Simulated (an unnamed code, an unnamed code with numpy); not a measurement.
# Calculated records

## InP: band edges, effective masses and transport

Symmetry: F-43m, No. 216, cubic system. The conventional cell has a = 5.908 Å, b = 5.908 Å, c = 5.908 Å, α = 90.00°, β = 90.00°, γ = 90.00°. Nearest to In lie 4 P at 2.56 Å. Nearest to P lie 4 In at 2.56 Å. Farther neighbours are not listed.

```yaml
method: DFT r2SCAN, scalar-relativistic, plane waves, PAW; PAW set soft_1
program: the unnamed code and the unnamed code with numpy post-processing
settings_of_one_run: cutoff 500 eV, 8×8×8 k-mesh, fixed occupations, PAW set soft 1
cost: 5 runs, 28 s in all on 4 threads of Arm Neoverse V1, shared host (the runs of this entry)
notes: The valence top is 3-fold degenerate, so holes have several branches whose masses depend on direction. Spin–orbit coupling, left out here, would split a branch off, which lowers the hole density of states and the p-type Seebeck coefficient. Semilocal functionals usually give gaps that are too small, and light masses that are too light along with them. Spin–orbit coupling is left out, which can shift and split bands of the heavier elements.
gap: 1.022 eV, direct
valence_band_maximum: Γ
conduction_band_minimum: Γ
electron_masses_m: 0.0727, 0.0727, 0.0727
hole_masses_along_100_from_the_top_branch_down_m: 0.438, 0.438, 0.0723
hole_masses_along_111_from_the_top_branch_down_m: 0.98, 0.98, 0.0612
seebeck_coefficient_at_300_k_p_type_1e19_cm_minus3_x_y_z: 360, 360, 360 µV/K
```

InP has a direct gap of 1.02 eV at this level, from Γ to Γ, with conductivity masses of 0.073 mₑ (from the curvature) for electrons and 0.49 mₑ (thermal average) for holes. The conduction valley is nearly isotropic.

[Launcher and loader lines and one remark on files are left out of these logs.]

[Logs are printed without paths, hosts, clocks, repeated set-up lines and the standing remarks that a program may print on its own settings, such as how far it seeks lower states.]

[Hosts, paths, dates, database ids (printed as entryN), source tags and the programs' standing remarks are cut or masked in the printed files.]
